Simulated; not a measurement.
## 1T-PtS2 bilayer (AA) in a perpendicular field

Wanted: the out-of-plane response of the 1T-PtS2 bilayer (AA). A positive field points along +c.

Program: an electronic-structure code. Level of theory: plane-wave DFT, PBE-D3(BJ), built-in PAW. Results are calculated unless marked as measured.

### 1. The starting structure

The cell holds 6 atoms: 4 S and 2 Pt. Cell: a = 3.570 Å, b = 3.570 Å, c = 45.028 Å, α = 90.0°, β = 90.0°, γ = 120.0°. Regions: layer 1: 1T-PtS2, 3 atoms (2 S and 1 Pt); layer 2: 1T-PtS2, 3 atoms (2 S and 1 Pt). Vacuum lies along c.

### 2. Relaxing the slab

The starting cell is a guess, so the in-plane lattice and the atoms are relaxed first, with the slab cut off from its images along the normal.

File input.yaml:

```yaml
crystal:
  lattice:
    - [3.57, 0.0, 0.0]
    - [-1.785, 3.0917106915, 0.0]
    - [0.0, 0.0, 45.0281727883]
  atoms:
    - { symbol: S, position: [0.6666666667, 0.3333333333, 0.4219580503] }
    - { symbol: Pt, position: [0.0, 0.0, 0.4443227864] }
    - { symbol: S, position: [0.3333333333, 0.6666666667, 0.4666875224] }
    - { symbol: S, position: [0.6666666667, 0.3333333333, 0.5333124776] }
    - { symbol: Pt, position: [0.0, 0.0, 0.5556772136] }
    - { symbol: S, position: [0.3333333333, 0.6666666667, 0.5780419497] }
  periodic: [true, true, false]
kpoints:
  mp_grid: { grid: [12, 12, 1] }
hamiltonian:
  xc: pbe
  dispersion: d3bj
scf:
  occupations: { method: fermi_dirac, width: 0.05 }
  convergence: { dr2_threshold: 1.0e-09 }
relax:
  f_tol: 0.004
  max_steps: 90
  cell: {}
output:
  write_potential: true
  write_density: true
  volumetric_format: npy
```

On the command line:

```bash
> dft run input.yaml --threads 2 --pin off --max-ram 3072MiB --backend cpu --events-out ev --progress --plain --runs-dir out
```

Numbers of over 12 decimals in the logs are rounded to 6 here.

Log:

```text
Warning: relax.cell: scf.convergence.dr2_threshold = 1e-9 eV is looser than the 2.06926043235e-10 eV advised for a relaxation that steers and ends on the stress (1e-10 eV for each atom of the cell: 6, times the square of relax.cell.stress_2d_tol = 0.05 N/m over 17.0 Å (the atoms' height at the walk's start and 5 Å past either face), 2.936e-2 GPa, over a crystal's default 0.05). What an SCF threshold leaves in a stress goes as its square root, and in the free energy as the threshold itself, and one threshold admits the most on a small cell: [figures from the program's tests cut] Set scf.convergence.dr2_threshold to 2.06926043235e-10 eV or tighter. [rest of the remark cut]
Engine: dft, aarch64-unknown-linux-gnu
Pseudopotentials: kind: paw
Pseudopotential: S, paw, valence charge 6, recommended cutoff 420 eV (normal), S.paw
Pseudopotential: Pt, paw, valence charge 18, recommended cutoff 420 eV (normal), Pt.paw
Functional definition: PBE
  parameter kappa = 0.804
  parameter beta = 0.066725
  exchange = pbe_x(kappa = kappa, mu = beta*pi^2/3)
  correlation = pbe_c(beta = beta)
Crystal: 6 atoms, lattice volume = 496.994 Å³
Basis set: ecut = 420 eV, 9541 PW (Γ), exchange–correlation on 48×48×640 points (8 copies of the dense FFT grid, shifted against one another)
Bands: 36, of which v1, the nominal top of the filled ones, is band 30 counted from 1 (29 counted from 0)
Symmetry: 12 space group operations
Space group: P-3m1 (ITA 164), of the structure as read, at distance tolerance 7.9e-5 Å
k-points: 19 of 144
Non-local potential: S, projectors of the file, l = 0: 2, l = 1: 2, l = 2: 2
Non-local potential: Pt, projectors of the file, l = 0: 3, l = 1: 2, l = 2: 2, l = 3: 1
PAW form: soft (Blöchl's): semilocal exchange-correlation on the pseudo side does not see the compensation charge
PAW one-centre angular grid: S, 110 points (default); XC on 64 Gauss nodes
PAW one-centre angular grid: Pt, 590 points (default); XC on 64 Gauss nodes
Initial density: superposition of atomic densities (neutral atoms: chi_scale 0, normalization atom), corrected by the library's trained network
Initial wavefunctions: pseudopotential atomic-orbital guess
Functional: x = pbe(κ = 0.804, μ = 0.219515), c = pbe(β = 0.066725)
SCF iter   1: F=—  HF=-28657.201654 eV  |F-HF|=—  |Δ(HF+E_count)|=         —  Δρ=2.17e-3  dr2=4.63e-2  ethr=1.77e-3  ⟨swp⟩=19.6  Hψ=5977  notcnv=0
preconditioner: auto → Resta (q_TF=auto, 1.918 Å⁻¹)  ε∞=2.4  [insulator: Δε(μ)=1.262 eV  Ē_g=9.336 eV  σ=0.050 eV  W_gap=1.00  n_scr=26 (ndim 8)  ℏωp=11.0 eV  f_vac=0.764  D(μ)=0.00/eV (n_scr^D=0)  ε∞_Penn≈2.4  vacuum switching on, ρ_ref=6.3e-3 e/Å³]
SCF iter   2: F=—  HF=-28657.191951 eV  |F-HF|=—  |Δ(HF+E_count)|=   9.70e-3  Δρ=1.15e-3  dr2=7.25e-3  ethr=7.72e-5  ⟨swp⟩=3.8  Hψ=1802  notcnv=0  defer=14
SCF iter   3: F=—  HF=-28657.191938 eV  |F-HF|=—  |Δ(HF+E_count)|=   1.26e-5  Δρ=5.43e-4  dr2=3.30e-3  ethr=1.21e-5  ⟨swp⟩=3.1  Hψ=1519  notcnv=0  defer=14
SCF iter   4: F=—  HF=-28657.191777 eV  |F-HF|=—  |Δ(HF+E_count)|=   1.61e-4  Δρ=2.27e-4  dr2=3.85e-4  ethr=5.50e-6  ⟨swp⟩=2.5  Hψ=1063  notcnv=0  defer=14
SCF iter   5: F=—  HF=-28657.191846 eV  |F-HF|=—  |Δ(HF+E_count)|=   6.86e-5  Δρ=1.28e-4  dr2=1.39e-4  ethr=6.41e-7  ⟨swp⟩=3.1  Hψ=1292  notcnv=0  defer=14
SCF iter   6: F=—  HF=-28657.191850 eV  |F-HF|=—  |Δ(HF+E_count)|=   4.57e-6  Δρ=3.44e-5  dr2=8.40e-6  ethr=2.32e-7  ⟨swp⟩=3.1  Hψ=1231  notcnv=0  defer=14
SCF iter   7: F=—  HF=-28657.191889 eV  |F-HF|=—  |Δ(HF+E_count)|=   3.82e-5  Δρ=7.66e-6  dr2=5.54e-7  ethr=1.40e-8  ⟨swp⟩=3.7  Hψ=1633  notcnv=0  defer=14
SCF iter   8: F=—  HF=-28657.192014 eV  |F-HF|=—  |Δ(HF+E_count)|=   1.26e-4  Δρ=2.53e-6  dr2=3.96e-8  ethr=9.23e-10  ⟨swp⟩=3.5  Hψ=1513  notcnv=0  defer=14
SCF iter   9: F=—  HF=-28657.192014 eV  |F-HF|=—  |Δ(HF+E_count)|=   2.70e-9  Δρ=4.73e-7  dr2=1.40e-9  ethr=6.60e-11  ⟨swp⟩=3.6  Hψ=1632  notcnv=0  defer=14
SCF iter  10: F=-28657.192014 eV  HF=-28657.192014 eV  |F-HF|=2.36e-10  |Δ(HF+E_count)|=  5.13e-10  Δρ=1.21e-7  dr2=4.66e-11  ethr=1.67e-12  ⟨swp⟩=12.6  Hψ=6094  notcnv=0
SCF 1 converged in 10 iterations: F = -28657.192014 eV  dr2 = 4.66e-11
  greatest PAW one-centre occupation: 1.000 electrons in one spin orbital (limit 2), on the Pt atom at site 4 (counted from 0), in its partial waves of l = 0
relax step   1: F+E_penalty+E_count = -28657.19201431 eV  Δ(F+E_penalty+E_count) = +0.000e0 eV  max|allowed force component| = 3.086e0 eV/Å  Δτ_max = 0.0000 Å  P = +19.442 N/m  Ω = 496.994 Å³  fix = [c, alpha, beta]  reactions: c +0.000 N/m  (10 SCF iters, accepted)
Crystal: 6 atoms, lattice volume = 500.470 Å³
Basis set: ecut = 420 eV, 9601 PW (Γ), exchange–correlation on 48×48×640 points (8 copies of the dense FFT grid, shifted against one another)
Initial density: handed on by an earlier stage of this run
Initial wavefunctions: those handed on with the density
iter 1 solved again at ethr=2.46e-4 eV; its pass at ethr=3.10e-3 eV (dr2=1.48e-1 eV) is discarded
SCF iter   1: F=—  HF=-28658.494778 eV  |F-HF|=—  |Δ(HF+E_count)|=         —  Δρ=7.74e-3  dr2=1.67e-1  ethr=2.46e-4  ⟨swp⟩=2.7  Hψ=5242  notcnv=0
eigensolver tolerance schedule calibrated: the retry pair's looser diagonalisation under-reported the residual by θ = 0.11 (0.10/decade); ethr = c·dr2/N_el runs at the constant in force after the calibration composes with the one it found (an armed cap, an earlier calibration), c = 9.4e-2
preconditioner: auto → Resta (q_TF=auto, 1.916 Å⁻¹)  ε∞=2.6  [insulator: Δε(μ)=0.850 eV  Ē_g=8.575 eV  σ=0.050 eV  W_gap=1.00  n_scr=26 (ndim 8)  ℏωp=11.0 eV  f_vac=0.757  D(μ)=0.00/eV (n_scr^D=0)  ε∞_Penn≈2.6  vacuum switching on, ρ_ref=5.3e-3 e/Å³]
SCF iter   2: F=—  HF=-28658.471326 eV  |F-HF|=—  |Δ(HF+E_count)|=   2.35e-2  Δρ=4.38e-3  dr2=7.16e-2  ethr=2.46e-4  ⟨swp⟩=2.8  Hψ=1186  notcnv=0
SCF iter   3: F=—  HF=-28658.467407 eV  |F-HF|=—  |Δ(HF+E_count)|=   3.92e-3  Δρ=2.26e-3  dr2=4.64e-2  ethr=1.12e-4  ⟨swp⟩=3.5  Hψ=1495  notcnv=0  defer=6
SCF iter   4: F=—  HF=-28658.464226 eV  |F-HF|=—  |Δ(HF+E_count)|=   3.18e-3  Δρ=9.09e-4  dr2=1.58e-2  ethr=7.25e-5  ⟨swp⟩=3.1  Hψ=1224  notcnv=0  defer=7
SCF iter   5: F=—  HF=-28658.462774 eV  |F-HF|=—  |Δ(HF+E_count)|=   1.45e-3  Δρ=3.56e-4  dr2=3.95e-4  ethr=2.46e-5  ⟨swp⟩=2.3  Hψ=1071  notcnv=0  defer=7
SCF iter   6: F=—  HF=-28658.462856 eV  |F-HF|=—  |Δ(HF+E_count)|=   8.20e-5  Δρ=1.38e-4  dr2=1.15e-4  ethr=6.17e-7  ⟨swp⟩=3.4  Hψ=1711  notcnv=0  defer=7
SCF iter   7: F=—  HF=-28658.462835 eV  |F-HF|=—  |Δ(HF+E_count)|=   2.11e-5  Δρ=5.73e-5  dr2=1.82e-5  ethr=1.79e-7  ⟨swp⟩=3.0  Hψ=1343  notcnv=0  defer=7
[...]
SCF iter   4: F=—  HF=-28658.503325 eV  |F-HF|=—  |Δ(HF+E_count)|=   4.12e-2  Δρ=9.35e-4  dr2=3.86e-3  ethr=3.69e-4  ⟨swp⟩=4.7  Hψ=1387  notcnv=0  defer=4
SCF iter   5: F=—  HF=-28658.503437 eV  |F-HF|=—  |Δ(HF+E_count)|=   1.12e-4  Δρ=4.88e-4  dr2=8.57e-4  ethr=6.43e-6  ⟨swp⟩=3.2  Hψ=1458  notcnv=0  defer=3
SCF iter   6: F=—  HF=-28658.503371 eV  |F-HF|=—  |Δ(HF+E_count)|=   6.65e-5  Δρ=1.71e-4  dr2=1.65e-4  ethr=1.43e-6  ⟨swp⟩=3.1  Hψ=1482  notcnv=0  defer=3
SCF iter   7: F=—  HF=-28658.503323 eV  |F-HF|=—  |Δ(HF+E_count)|=   4.81e-5  Δρ=3.97e-5  dr2=5.62e-6  ethr=2.75e-7  ⟨swp⟩=3.3  Hψ=1518  notcnv=0  defer=3
SCF iter   8: F=—  HF=-28658.503397 eV  |F-HF|=—  |Δ(HF+E_count)|=   7.45e-5  Δρ=1.37e-5  dr2=7.08e-7  ethr=9.37e-9  ⟨swp⟩=3.5  Hψ=1602  notcnv=0  defer=3
SCF iter   9: F=—  HF=-28658.503397 eV  |F-HF|=—  |Δ(HF+E_count)|=   4.07e-8  Δρ=3.28e-6  dr2=5.74e-8  ethr=1.18e-9  ⟨swp⟩=3.0  Hψ=1410  notcnv=0  defer=3
SCF iter  10: F=-28658.503397 eV  HF=-28658.503397 eV  |F-HF|=1.13e-10  |Δ(HF+E_count)|=   1.68e-9  Δρ=4.08e-7  dr2=9.31e-10  ethr=1.67e-12  ⟨swp⟩=11.6  Hψ=7411  notcnv=0
SCF 3 converged in 10 iterations: F = -28658.503397 eV  dr2 = 9.31e-10
relax step   3: F+E_penalty+E_count = -28658.50339739 eV  Δ(F+E_penalty+E_count) = -4.039e-2 eV  max|allowed force component| = 1.537e-1 eV/Å  Δτ_max = 0.1935 Å  P = +0.779 N/m  Ω = 491.467 Å³  energy of the carried Pulay correction = +3.028e-4 eV  fix = [c, alpha, beta]  reactions: c +0.000 N/m  (10 SCF iters, accepted)
[...]
relax step   4: F+E_penalty+E_count = -28658.50893695 eV  Δ(F+E_penalty+E_count) = -5.540e-3 eV  max|allowed force component| = 4.444e-2 eV/Å  Δτ_max = 0.0723 Å  P = +0.054 N/m  Ω = 494.108 Å³  energy of the carried Pulay correction = +1.577e-4 eV  fix = [c, alpha, beta]  reactions: c +0.000 N/m  (11 SCF iters, accepted)
[...]
relax step   5: F+E_penalty+E_count = -28658.50945749 eV  Δ(F+E_penalty+E_count) = -5.205e-4 eV  max|allowed force component| = 1.839e-2 eV/Å  Δτ_max = 0.0162 Å  P = +0.024 N/m  Ω = 494.127 Å³  energy of the carried Pulay correction = +1.567e-4 eV  fix = [c, alpha, beta]  reactions: c +0.000 N/m  (9 SCF iters, accepted)
[...]
relax step   6: F+E_penalty+E_count = -28658.50949497 eV  Δ(F+E_penalty+E_count) = -3.747e-5 eV  max|allowed force component| = 4.705e-4 eV/Å  Δτ_max = 0.0049 Å  P = -0.001 N/m  Ω = 494.249 Å³  energy of the carried Pulay correction = +1.499e-4 eV  fix = [c, alpha, beta]  reactions: c -0.000 N/m  (8 SCF iters, accepted)
Initial wavefunctions: pseudopotential atomic-orbital guess (no wavefunctions were taken with the density)
iter 1 solved again at ethr=9.79e-8 eV; its pass at ethr=3.10e-3 eV (dr2=5.87e-5 eV) is discarded
SCF iter   1: F=—  HF=-28658.509343 eV  |F-HF|=—  |Δ(HF+E_count)|=         —  Δρ=4.71e-6  dr2=1.91e-8  ethr=9.79e-8  ⟨swp⟩=6.5  Hψ=9040  notcnv=0
eigensolver tolerance schedule: the retry pair's looser diagonalisation over-reported the residual by 3076.38 of it (diagonalisation noise at 0.11 of the residual, at the tolerance the schedule requests for it); recorded, not acted on — ethr = c·dr2/N_el stays at c = 1.0e-1
preconditioner: auto → Resta (q_TF=auto, 1.920 Å⁻¹)  ε∞=2.7  [insulator: Δε(μ)=0.802 eV  Ē_g=8.543 eV  σ=0.050 eV  W_gap=1.00  n_scr=26 (ndim 8)  ℏωp=11.1 eV  f_vac=0.760  D(μ)=0.00/eV (n_scr^D=0)  ε∞_Penn≈2.7  vacuum switching on, ρ_ref=5.3e-3 e/Å³]
SCF iter   2: F=—  HF=-28658.509385 eV  |F-HF|=—  |Δ(HF+E_count)|=   4.28e-5  Δρ=2.27e-6  dr2=3.96e-9  ethr=3.18e-11  ⟨swp⟩=5.2  Hψ=2489  notcnv=0
SCF iter   3: F=-28658.509385 eV  HF=-28658.509385 eV  |F-HF|=3.46e-10  |Δ(HF+E_count)|=   2.28e-9  Δρ=4.41e-7  dr2=5.49e-10  ethr=1.67e-12  ⟨swp⟩=18.7  Hψ=6575  notcnv=0
SCF 7 converged in 3 iterations: F = -28658.509385 eV  dr2 = 5.49e-10
relax step   7: F+E_penalty+E_count = -28658.50938549 eV  Δ(F+E_penalty+E_count) = +1.095e-4 eV  max|allowed force component| = 4.638e-4 eV/Å  Δτ_max = 0.0000 Å  P = -0.009 N/m  Ω = 494.249 Å³  fix = [c, alpha, beta]  reactions: c -0.000 N/m  stress off target by 8.73e-3 N/m on what of the cell is left free  SCF on the basis re-selected at this cell (its energy is not comparable with the rows above)  (3 SCF iters)
basis re-selected at this cell: Δ(F+E_penalty+E_count) = +1.095e-4 eV, ΔP = -0.008 N/m vs the last step (what re-selecting the basis moved, of the pressure what is left beyond the Pulay correction that the steps carried, after the strain that the cell walked since its last selection, with what the two solves' SCF thresholds leave and, on support functions, any second-order correction that the steps lacked; it is no m [...]
WARN: The output density's exchange-correlation potential varies sharply where the density is thin. Do not read a vacuum level from v_tot or v_xc, or from such a field of the output density. On a cell that repeats whose density bears no net charge and no dipole along the vacuum's axis use v_es (v_loc + v_h of the components); under efield.dipole_correction with no amplitude use v_es + v_field, which holds any externa [...]
SCF converged after 3 iterations
Free energy (F): -28658.509385 eV
Harris-Foulkes:  -28658.509385 eV  (|F-HF|=3.46e-10)
Internal energy: -28658.509340 eV  (E = F + TS)
E sigma→0 (E₀):  -28658.509363 eV
Entropy (-TS):   -0.000045 eV (-0.008 meV/atom)
Fermi energy:    -5.135518 eV
--- Per-component energies (eV) ---
  E_band       = -1619.840007
  E_kinetic    = 1700.492399
  E_local      = -252544.422677  (includes V_loc(G=0)·N_el)
  E_nonlocal   = 510.493515
  E_hartree    = 125132.225174
  E_xc         = -911.975885
  E_vxc        = -955.497989  (∫ρ·V_xc dr)
  E_paw        = -21307.749439  (= ΣΔE_a)
  E_vpaw       = -595.351568  (= ΣTr[D̂ρ^β])
  E_aug_tail   = 0.000378  (compensation charges beyond the density's cutoff)
  E_ewald      = 118764.559521
  E_disp       = -2.132327  (pairwise vdW)
  E_smearing   = -0.000045  (= −TS)
  E_closure    = 0.000000  (closes the sum)
  Σ components = -28658.509385   (vs F -28658.509385, Δ=0.00e0)
--- Forces (eV/Å), atoms counted from 1 ---
  atom   1  S      0.00000000    -0.00000000     0.00043068
  atom   2  Pt    -0.00000000     0.00000000     0.00046385
  atom   3  S     -0.00000000     0.00000000     0.00034139
  atom   4  S      0.00000000    -0.00000000    -0.00034139
  atom   5  Pt     0.00000000    -0.00000000    -0.00046385
  atom   6  S     -0.00000000     0.00000000    -0.00043068
  max |Σ_I F_I| component: 9.25e-18 eV/Å
--- 2D stress c σ (N/m, compression-positive) ---
       -0.008732      -0.000000      -0.000000
        0.000000      -0.008732      -0.000000
       -0.000000      -0.000000      -0.000000
  P = ½ c Tr σ = -0.0087 N/m
--- Band table (eV; the first three rows and the last of 19) ---
  k-point 0: bands = [... 26 lower, -6.8605, -6.6234, -6.6234, -5.7779, -3.4551, -3.4551, -2.9762, -2.9762, ... 2 higher]
  k-point 1: bands = [... 26 lower, -6.7483, -6.5795, -6.5285, -5.5557, -3.8276, -3.5886, -3.3923, -3.0698, ... 2 higher]
  k-point 2: bands = [... 26 lower, -6.6797, -6.5449, -6.4804, -5.6937, -4.2213, -4.0871, -3.8274, -3.2577, ... 2 higher]
  k-point 18: bands = [... 26 lower, -7.3542, -7.3542, -6.9876, -6.9876, -4.5550, -4.5550, -3.6397, -3.6397, ... 2 higher]
  the weakly bound empty levels are not read free of the cell's end (no_gap_told)
--- Relaxed structure (6 steps of the walk, 6 accepted, 1 SCFs on fresh bases) ---
  F+E_penalty+E_count = -28658.50938549 eV   max|allowed force component| = 4.638e-4 eV/Å   (the final SCF, on the basis selected at the relaxed cell)
  cell:  # Å, volume = 494.2492 Å³
    - [3.560127, 0.0, 0]
    - [-1.780064, 3.083160, 0]
    - [0, 0, 45.0281727883]
  atoms:
    - { symbol: S, position: [0.666667, 0.333333, 0.419724] }
    - { symbol: Pt, position: [0, 0, 0.447298] }
    - { symbol: S, position: [0.333333, 0.666667, 0.474167] }
    - { symbol: S, position: [0.666667, 0.333333, 0.525833] }
    - { symbol: Pt, position: [0, 0, 0.552702] }
    - { symbol: S, position: [0.333333, 0.666667, 0.580276] }
```

Elapsed: 2.7 min, on 2 threads of Arm Neoverse N1, shared host; peak memory 0.79 GiB.

The steps of the relaxation:

| step | energy less that of the first step (eV) | largest force component (eV/Å) | volume (Å³) |
| --- | --- | --- | --- |
| 1 | 0.0000 | 3.0862 | 496.99 |
| 2 | -1.2710 | 0.4155 | 500.47 |
| 3 | -1.3114 | 0.1537 | 491.47 |
| 4 | -1.3169 | 0.0444 | 494.11 |
| 5 | -1.3174 | 0.0184 | 494.13 |
| 6 | -1.3175 | 0.0005 | 494.25 |
| 7* | -1.3174 | 0.0005 | 494.25 |

Relaxation steps marked * repeat the geometry before them on a plane-wave basis chosen anew for their cell, so energy and pressure can jump there.

The run keeps the 12 symmetry operations that it works with, so distortions that break them were not tested.

| cell as run | before | after | change |
| --- | --- | --- | --- |
| a (Å) | 3.570 | 3.560 | -0.3 % |
| b (Å) | 3.570 | 3.560 | -0.3 % |

The atoms that moved most (Å, along periodic axes as changes of fractional coordinates times the final cell, across vacuum about the mean position):

| atom | dx | dy | dz | length |
| --- | --- | --- | --- | --- |
| S4 | 0.000 | 0.000 | -0.337 | 0.337 |
| S3 | 0.000 | 0.000 | 0.337 | 0.337 |
| Pt2 | 0.000 | 0.000 | 0.134 | 0.134 |
| Pt5 | 0.000 | 0.000 | -0.134 | 0.134 |
| S1 | 0.000 | 0.000 | -0.101 | 0.101 |
| S6 | 0.000 | 0.000 | 0.101 | 0.101 |

Final coordinates:

```xyz
6
Lattice="3.5601 0.0000 0.0000 -1.7801 3.0832 0.0000 0.0000 0.0000 45.0282" Properties=species:S:1:pos:R:3
S     1.7801    1.0277   18.8994
Pt    0.0000    0.0000   20.1410
S     0.0000    2.0554   21.3509
S     1.7801    1.0277   23.6773
Pt    0.0000    0.0000   24.8872
S     0.0000    2.0554   26.1288
```

The lattice constant a goes from 3.570 to 3.560 Å.

(Continued in part 2 of 2.)

[Logs are printed without paths, hosts, clocks, repeated set-up lines and the standing remarks that a program may print on its own settings, such as how far it seeks lower states.]

[Hosts, paths, dates, database ids (printed as entryN), source tags and the programs' standing remarks are cut or masked in the printed files.]

[Maps of the electrostatic potential energy from the program leave out the sawtooth potential of an applied field or a dipole correction, so their vacuum need not be flat; planar profiles and work functions include it.]
